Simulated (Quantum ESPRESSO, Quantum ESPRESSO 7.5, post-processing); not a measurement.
# 2H-MoSe2, 1 layer: k-mesh convergence

Wanted: the cheapest sound input for 2H-MoSe2, 1 layer, from a series that sets result against time.

Program: Quantum ESPRESSO 7.5. Level of theory: plane-wave DFT, PBE, PseudoDojo norm-conserving pseudopotentials. Results are calculated unless marked as measured.

Most raw output is cut from this account.

**1. Starting point**

The cell holds 3 atoms: 2 Se and 1 Mo. Its edges and angles: a = 3.320 Å, b = 3.320 Å, c = 20.531 Å, α = 90.0°, β = 90.0°, γ = 120.0°. It derives from MoSe2. Vacuum lies along c.

**2. Self-consistent run: 22×22×1 points**

The first run is the reference of the series.

c0.in

```
&control
  prefix = 'c0'
  outdir = './out'
  pseudo_dir = './pseudo'
  calculation = 'scf'
  tprnfor = .true.
/
&system
  ibrav = 0
  nat = 3
  ntyp = 2
  ecutwfc = 78
  ecutrho = 312
  occupations = 'smearing'
  smearing = 'fd'
  degauss = 0.004
  assume_isolated = 'esm'
  esm_bc = 'bc1'
/
&electrons
  conv_thr = 1e-07
  mixing_beta = 0.4
  electron_maxstep = 120
  mixing_mode = 'local-TF'
/
ATOMIC_SPECIES
  Se  78.9710  Se.dojo-sr-pbe-0.4.1-standard.upf
  Mo  95.9500  Mo.dojo-sr-pbe-0.4.1-standard.upf
CELL_PARAMETERS angstrom
  3.32000000000000 0.00000000000000 0.00000000000000
  -1.66000000000000 2.87520434056434 0.00000000000000
  0.00000000000000 0.00000000000000 20.53106367355032
ATOMIC_POSITIONS crystal
  Se  0.333333333333 0.666666666667 -0.085993198640
  Mo  0.000000000000 0.000000000000 0.000000000000
  Se  0.333333333333 0.666666666667 0.085993198640
K_POINTS automatic
  22 22 1 0 0 0
```

Started as:

```
$ OMP_NUM_THREADS=1 mpirun -n 4 pw.x -nk 4 -in c0.in > c0.out
```

Run time: 7.9 min. Hardware: 4 MPI ranks of Arm Neoverse N1, shared host; peak memory 0.9 GiB; 31 min of CPU time.

Numbers from this step:

| Property | Result |
| --- | --- |
| free energy | -8512.2672 eV |
| Fermi energy | -4.582 eV |
| valence top, on the run's zero | -5.216 eV |
| conduction bottom, on the run's zero | -3.908 eV |
| gap by band count | 1.308 eV |
| vacuum line at the lower end of the cell, over the valence top | 5.216 eV |
| vacuum line at the upper end of the cell, over the valence top | 5.216 eV |

Electrostatic potential energy of an electron; zero at the highest filled level of the SCF mesh. The potential energy, planar mean by z:

```csv
z (Å),"potential energy, planar mean (eV)"
-10.0,5.22
-9.5,5.22
-9.0,5.22
-8.5,5.22
-8.0,5.22
-7.5,5.22
-7.0,5.22
-6.5,5.22
-6.0,5.22
-5.5,5.22
-5.0,5.21
-4.5,5.20
-4.0,5.15
-3.5,4.92
-3.0,3.90
-2.5,-0.615
-2.0,-10.6
-1.5,-10.5
-1.0,-3.67
-0.5,-11.4
0.0,-28.7
0.5,-11.4
1.0,-3.67
1.5,-10.5
2.0,-10.6
2.5,-0.615
3.0,3.90
3.5,4.92
4.0,5.15
4.5,5.20
5.0,5.21
5.5,5.22
6.0,5.22
6.5,5.22
7.0,5.22
7.5,5.22
8.0,5.22
8.5,5.22
9.0,5.22
9.5,5.22
10.0,5.22
```

The program's own clock; routines nest. Time by routine:

| routine | wall time (s) | calls |
| --- | --- | --- |
| PWSCF | 471.8 | 1 |
| electrons | 464.4 | 1 |
| c_bands | 386.7 | 24 |
| cegterg | 337.1 | 312 |
| h_psi | 275.3 | 2660 |
| fftw | 257.5 | 60628 |
| vloc_psi | 242.6 | 2660 |
| sum_band | 44.41 | 24 |
| mix_rho | 29.13 | 24 |
| ffts | 17.33 | 2400 |
| calbec | 16.38 | 2712 |
| add_vuspsi | 16.29 | 2660 |
| h_psi:calbec | 15.61 | 2660 |
| init_run | 5.76 | 1 |

The vacuum levels are read from the outermost 0.7 Å of the cell on either side.

The run needed 23 iterations to bring the estimated error under 1e-07 Ry; the largest force on any atom, held or free, is 1.34 eV/Å.

Inside the slab this potential holds the local part of the pseudopotentials, which can be repulsive at the nuclei; only its value in the vacuum has a meaning of its own.

**3. Self-consistent run: 16×16×1 points**

c1.in is the input of step 2 with these lines changed:

```diff
@@ -1,3 +1,3 @@
 &control
-  prefix = 'c0'
+  prefix = 'c1'
   outdir = './out'
@@ -37,2 +37,2 @@
 K_POINTS automatic
-  22 22 1 0 0 0
+  16 16 1 0 0 0
```

Started as:

```
$ OMP_NUM_THREADS=1 mpirun -n 4 pw.x -nk 4 -in c1.in > c1.out
```

It took 4.7 min on 4 MPI ranks; peak memory 0.78 GiB.

Read from the output:

```
Fermi energy                                                   : -4.584 eV
valence top, on the run's zero                                 : -5.232 eV
conduction bottom, on the run's zero                           : -3.899 eV
gap by band count                                              : 1.334 eV
vacuum line at the lower end of the cell, over the valence top : 5.232 eV
vacuum line at the upper end of the cell, over the valence top : 5.232 eV
```

The program's own clock; routines nest. Time by routine:

```
     routine  wall time (s)  calls
       PWSCF            281      1
   electrons          276.1      1
     c_bands          221.6     22
     cegterg          192.7    176
       h_psi          156.5   1632
        fftw          145.6  34782
    vloc_psi          137.6   1632
     mix_rho          25.76     22
    sum_band          24.96     22
        ffts           15.3   2118
      calbec           9.49   1664
  add_vuspsi           9.46   1632
h_psi:calbec           9.02   1632
    init_run            3.7      1
```

Counted from each run's own zero (the valence top), the vacuum level differs from the first run's by +16 meV.

**4. Ground state: 11×11×1 points**

c2.in is the input of step 3 with these lines changed:

```diff
@@ -1,3 +1,3 @@
 &control
-  prefix = 'c1'
+  prefix = 'c2'
   outdir = './out'
@@ -37,2 +37,2 @@
 K_POINTS automatic
-  16 16 1 0 0 0
+  11 11 1 0 0 0
```

Started as:

```
$ OMP_NUM_THREADS=1 mpirun -n 4 pw.x -nk 4 -in c2.in > c2.out
```

Wall time 3 min (4 MPI ranks); peak memory 0.69 GiB.

Numbers from this step:

| Quantity | Value |
| --- | --- |
| Fermi energy | -4.585 eV |
| valence top, on the run's zero | -5.251 eV |
| conduction bottom, on the run's zero | -3.907 eV |
| gap by band count | 1.344 eV |
| vacuum line at the lower end of the cell, over the valence top | 5.251 eV |
| vacuum line at the upper end of the cell, over the valence top | 5.251 eV |

The program's own clock; routines nest. Time by routine:

| routine | wall time (s) | calls |
| --- | --- | --- |
| PWSCF | 176.7 | 1 |
| electrons | 173.5 | 1 |
| c_bands | 124.6 | 25 |
| cegterg | 112.9 | 100 |
| h_psi | 91.65 | 909 |
| fftw | 85.45 | 19990 |
| vloc_psi | 80.8 | 909 |
| mix_rho | 29.7 | 25 |
| ffts | 17.66 | 2448 |
| sum_band | 14.84 | 25 |
| calbec | 5.41 | 925 |
| add_vuspsi | 5.4 | 909 |
| h_psi:calbec | 5.18 | 909 |
| v_of_rho | 3.94 | 25 |

Counted from each run's own zero (the valence top), the vacuum level differs from the first run's by +35 meV.

**5. Ground state: 8×8×1 points**

c3.in is the input of step 4 with these lines changed:

```diff
@@ -1,3 +1,3 @@
 &control
-  prefix = 'c2'
+  prefix = 'c3'
   outdir = './out'
@@ -37,2 +37,2 @@
 K_POINTS automatic
-  11 11 1 0 0 0
+  8 8 1 0 0 0
```

Started as:

```
$ OMP_NUM_THREADS=1 mpirun -n 4 pw.x -nk 4 -in c3.in > c3.out
```

Elapsed: 2.3 min, on 4 MPI ranks; peak memory 0.63 GiB.

Numbers from this step:

| Property | Result |
| --- | --- |
| free energy | -8512.2669 eV |
| Fermi energy | -4.579 eV |
| valence top, on the run's zero | -5.289 eV |
| conduction bottom, on the run's zero | -3.825 eV |
| gap by band count | 1.464 eV |
| vacuum line at the lower end of the cell, over the valence top | 5.289 eV |
| vacuum line at the upper end of the cell, over the valence top | 5.289 eV |

The program's own clock; routines nest. Time by routine:

| routine | wall time (s) | calls |
| --- | --- | --- |
| PWSCF | 135.8 | 1 |
| electrons | 133.2 | 1 |
| c_bands | 89.08 | 25 |
| cegterg | 82.4 | 75 |
| h_psi | 67.07 | 664 |
| fftw | 62.54 | 14862 |
| vloc_psi | 59.06 | 664 |
| mix_rho | 28.84 | 25 |
| ffts | 17.14 | 2378 |
| sum_band | 11.01 | 25 |
| add_vuspsi | 4 | 664 |
| calbec | 3.99 | 676 |
| v_of_rho | 3.89 | 25 |
| h_psi:calbec | 3.81 | 664 |

Counted from each run's own zero (the valence top), the vacuum level differs from the first run's by +73 meV.

**6. Self-consistent run: 6×6×1 points**

c4.in is the input of step 5 with these lines changed:

```diff
@@ -1,3 +1,3 @@
 &control
-  prefix = 'c3'
+  prefix = 'c4'
   outdir = './out'
@@ -37,2 +37,2 @@
 K_POINTS automatic
-  8 8 1 0 0 0
+  6 6 1 0 0 0
```

Started as:

```
$ OMP_NUM_THREADS=1 mpirun -n 4 pw.x -nk 2 -in c4.in > c4.out
```

The job ended after 1.8 min (4 MPI ranks; peak memory 0.44 GiB; 7 min of CPU time).

This step gave:

* free energy: -8512.2662 eV
* Fermi energy: -4.581 eV
* valence top, on the run's zero: -5.197 eV
* conduction bottom, on the run's zero: -3.905 eV
* gap by band count: 1.292 eV
* vacuum line at the lower end of the cell, over the valence top: 5.197 eV
* vacuum line at the upper end of the cell, over the valence top: 5.197 eV

The program's own clock; routines nest. Time by routine:

| routine | wall time (s) | calls |
| --- | --- | --- |
| PWSCF | 105 | 1 |
| electrons | 103.2 | 1 |
| c_bands | 71.64 | 30 |
| cegterg | 67.31 | 120 |
| h_psi | 55.86 | 900 |
| fftw | 54.31 | 22134 |
| vloc_psi | 49.93 | 900 |
| mix_rho | 19.21 | 30 |
| ffts | 11.29 | 3140 |
| sum_band | 9.68 | 30 |
| calbec | 3 | 916 |
| add_vuspsi | 2.89 | 900 |
| h_psi:calbec | 2.88 | 900 |
| v_of_rho | 2.38 | 30 |

Counted from each run's own zero (the valence top), the vacuum level differs from the first run's by -19 meV.

**7. Self-consistent run: 4×4×1 points**

c5.in is the input of step 6 with these lines changed:

```diff
@@ -1,3 +1,3 @@
 &control
-  prefix = 'c4'
+  prefix = 'c5'
   outdir = './out'
@@ -37,2 +37,2 @@
 K_POINTS automatic
-  6 6 1 0 0 0
+  4 4 1 0 0 0
```

Started as:

```
$ OMP_NUM_THREADS=1 mpirun -n 4 pw.x -nk 1 -in c5.in > c5.out
```

It took 47 s on 4 MPI ranks; peak memory 0.35 GiB.

Numbers from this step:

```
free energy                                                    : -8512.3171 eV
Fermi energy                                                   : -4.599 eV
valence top, on the run's zero                                 : -5.520 eV
conduction bottom, on the run's zero                           : -3.677 eV
gap by band count                                              : 1.843 eV
vacuum line at the lower end of the cell, over the valence top : 5.520 eV
vacuum line at the upper end of the cell, over the valence top : 5.520 eV
```

The program's own clock; routines nest. Time by routine:

```csv
routine,wall time (s),calls
PWSCF,46.63,1
electrons,45.64,1
c_bands,33.47,24
cegterg,32.68,96
h_psi,26.36,879
fftw,25.11,20286
vloc_psi,23.48,879
mix_rho,7.18,24
ffts,4.08,2290
sum_band,3.93,24
calbec,1.47,895
h_psi:calbec,1.41,879
add_vuspsi,1.39,879
v_of_rho,1.08,24
```

Counted from each run's own zero (the valence top), the vacuum level differs from the first run's by +304 meV.

**8. The series side by side**

All levels:

```
         level  vacuum level over the valence top (eV)  its change from the first (meV)  energy from the first (meV an atom)  SCF iterations  wall time (s)  peak memory (GiB)  CPU time (s)
22×22×1 points                                   5.216                                0                                    0              23          472.4                0.9          1879
16×16×1 points                                   5.232                            16.47                             -7.71e-4              21          281.6               0.78          1117
11×11×1 points                                   5.251                            35.43                             0.007166              24          177.4               0.69           704
  8×8×1 points                                   5.289                            73.23                               0.1044              24          136.5               0.63         540.6
  6×6×1 points                                   5.197                           -18.96                               0.3436              29          105.5               0.44         418.9
  4×4×1 points                                    5.52                            303.7                               -16.62              23          47.31               0.35         187.5
```

**9. Results**

| Quantity | Value |
| --- | --- |
| vacuum level over the valence top of the mesh, 22×22×1 points | 5.216 eV |
| vacuum level over the valence top of the mesh, 16×16×1 points | 5.232 eV |
| vacuum level over the valence top of the mesh, 11×11×1 points | 5.251 eV |
| vacuum level over the valence top of the mesh, 8×8×1 points | 5.289 eV |
| vacuum level over the valence top of the mesh, 6×6×1 points | 5.197 eV |
| vacuum level over the valence top of the mesh, 4×4×1 points | 5.520 eV |

What this shows: The vacuum level over the valence top of the mesh, 16×16×1 points is 5.232 eV. Over the series the energy moves by up to 16.6 meV an atom and the vacuum level by up to 304 meV. The finest mesh is no multiple of three and misses K, where sheets of this type often have their valence top, so it is no sound reference for this level: compare the meshes that hold K among themselves. The times come from a shared host and are rough. Peak memory is sampled during the run and can miss the peak. The geometry is as built, not relaxed.

[Logs are printed without paths, hosts, clocks, repeated set-up lines and the standing remarks that a program may print on its own settings, such as how far it seeks lower states.]

[Hosts, paths, dates, database ids (printed as entryN), source tags and the programs' standing remarks are cut or masked in the printed files.]

[Maps of the electrostatic potential energy from the unnamed code leave out the sawtooth potential of an applied field or a dipole correction, so their vacuum need not be flat; planar profiles and work functions include it.]
